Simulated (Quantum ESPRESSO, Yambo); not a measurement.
Related calculations, starting from GaN (honeycomb monolayer).

The cell holds 2 atoms: 1 Ga and 1 N. Cell: a = 3.214 Å, b = 3.214 Å, c = 14.000 Å, α = 90.0°, β = 90.0°, γ = 120.0°. Vacuum lies along c.

```xyz
2
Lattice="3.2137 0.0000 0.0000 -1.6069 2.7832 0.0000 0.0000 0.0000 14.0000" Properties=species:S:1:pos:R:3
Ga    0.0000    1.8555    7.0006
N     1.6069    0.9277    6.9994
```

The structure was relaxed with PBE. The runs that relaxed it are not among those shown.

Bethe-Salpeter runs on one mesh (6×6×1) under biaxial strain per length, each on levels shifted by its own G0W0 run. Program: Yambo 5.3.0.

```tsv
run	strain (%)	binding (eV)	lowest exciton (eV)
-2 %	-2	1.725	2.874
+0 %	0	1.654	2.724
+1 %	1	1.620	2.612
+2 %	2	1.584	2.482
+4 %	4	1.501	2.182
```

**Question.** Fit the last column against the strain by a parabola and predict the withheld run, -1 % (strain = -1). How good is the prediction?

A parabola y = a + b x + c x² by least squares on 5 rows; the slopes between neighbouring rows, -0.0750, -0.1121, -0.1296 and -0.1504 eV per %, show how far the series bends.

lowest exciton: 2.719 −0.0972 x −0.0094 x² eV, with an r.m.s. residual of 0.003 eV. It predicts 2.807 eV; the run gave 2.804 eV, a miss of −0.003 eV, 0 % of the range of the series. The prediction is good.

At zero strain the line moves by −97 meV per % and the binding by −36, so the direct gap moves by their sum, −133. One mesh does not settle the size of the binding.

Limits: not at the basis limit; no spin-orbit coupling.

Wall times in the study that this comes from, which may hold more runs than are used here (PBE, GaN, 2 atoms, cutoff 104 Ry), on shared hosts:

| program | run | k-mesh | bands | hardware | runs | wall time |
| --- | --- | --- | --- | --- | --- | --- |
| Quantum ESPRESSO's pw.x | SCF | 12×12×1 | – | 4 MPI ranks of Arm Neoverse V1 | 6 | 29 to 41 s each |
| Quantum ESPRESSO's pw.x | states at fixed density | 6×6×1 | 71 | 4 MPI ranks of Arm Neoverse V1 | 6 | 15 to 22 s each |

Each time is that of one step. Some steps read the files of earlier runs, which need not all be listed here.

[Paths, hosts, dates, memory and timing lines, banners, echoed tables and standing remarks are left out of the program output.]

[Logs are printed without paths, hosts, clocks, repeated set-up lines and the standing remarks that a program may print on its own settings, such as how far it seeks lower states.]

[Runs of the session that timed out or met a known fault of the program may be left out.]

[Hosts, paths, dates, database ids (printed as entryN), source tags and the programs' standing remarks are cut or masked in the printed files.]

[This study's Quantum ESPRESSO runs used version 7.5.]
